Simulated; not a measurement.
## H-SiC-F chair monolayer: gap against applied field, fitted and tested on a withheld row

System: H-SiC-F chair monolayer, 1 F, 1 C, 1 Si and 1 H in the cell. Cell as run: a = 3.144, b = 3.144, c = 21.515 Å, angles 90.0, 90.0, 120.0°, 4 atoms. From the study “H-SiC-F chair monolayer in a perpendicular field”.

Method: plane-wave DFT, PBE-D3(BJ), built-in PAW; response to a field along the normal, atoms held. The program's warnings: xc potential rough in thin density. Semilocal functionals give gaps that are too small, and excitons are not included.

The smaller of the gaps on the path and on the k-mesh, counted as 0 under 0.03 eV.

The table, with one value held back:

```tsv
applied field (V/Å)	gap (eV)
-0.05	2.6835
0	2.6889
0.05	2.6938
0.1	2.6981
0.2	2.7055
0.3	?
```

Choose a law, fit it, and give the withheld gap (applied field = 0.3 V/Å).

**Law.** A field shifts band edges to first order where they sit on different layers and to second order through mixing, so the gap is fitted as a parabola in the field. In symbols, E_g = c0 + c1 F + c2 F², with gap in eV.

**Fit.** Least squares on 5 rows gives c0 = 2.68888, c1 = 0.102411 and c2 = -0.096878.

```tsv
applied field (V/Å)	computed	fit	computed − fit
-0.05	2.6835	2.68352	-0.00002
0	2.6889	2.68888	0.00002
0.05	2.6938	2.69376	0.00004
0.1	2.6981	2.69815	-0.00005
0.2	2.7055	2.70549	0.00001
```

The linear term is 0.102 eV per V/Å and the quadratic one -0.0969 eV per (V/Å)².

**Prediction.** At applied field = 0.3 V/Å the law predicts 2.71088 eV. The computed value is 2.7113 eV, 0.00042 above the prediction (under 0.1 % of it). The row lies beyond the fitted rows, so this is an extrapolation. The miss is 13 times the rms residual of the fit, 0.00003.

So the prediction fails: the law follows the fitted rows but not this one.

Measured cost of this study's runs, whether or not they are used above (PBE-D3(BJ), SiHCF, 4 atoms, k-mesh 18×18×1, cutoff 420 eV), all on 2 threads of Intel Xeon Platinum 8488C (Sapphire Rapids), shared host:

| run | runs | wall time |
| --- | --- | --- |
| SCF, bands and DOS | 2 | 27 s each |
| SCF and bands | 4 | 5.9 to 6.1 s each |

[Logs are printed without paths, hosts, clocks, repeated set-up lines and the standing remarks that a program may print on its own settings, such as how far it seeks lower states.]

[Hosts, paths, dates, database ids (printed as entryN), source tags and the programs' standing remarks are cut or masked in the printed files.]

[Maps of the electrostatic potential energy from the program leave out the sawtooth potential of an applied field or a dipole correction, so their vacuum need not be flat; planar profiles and work functions include it.]
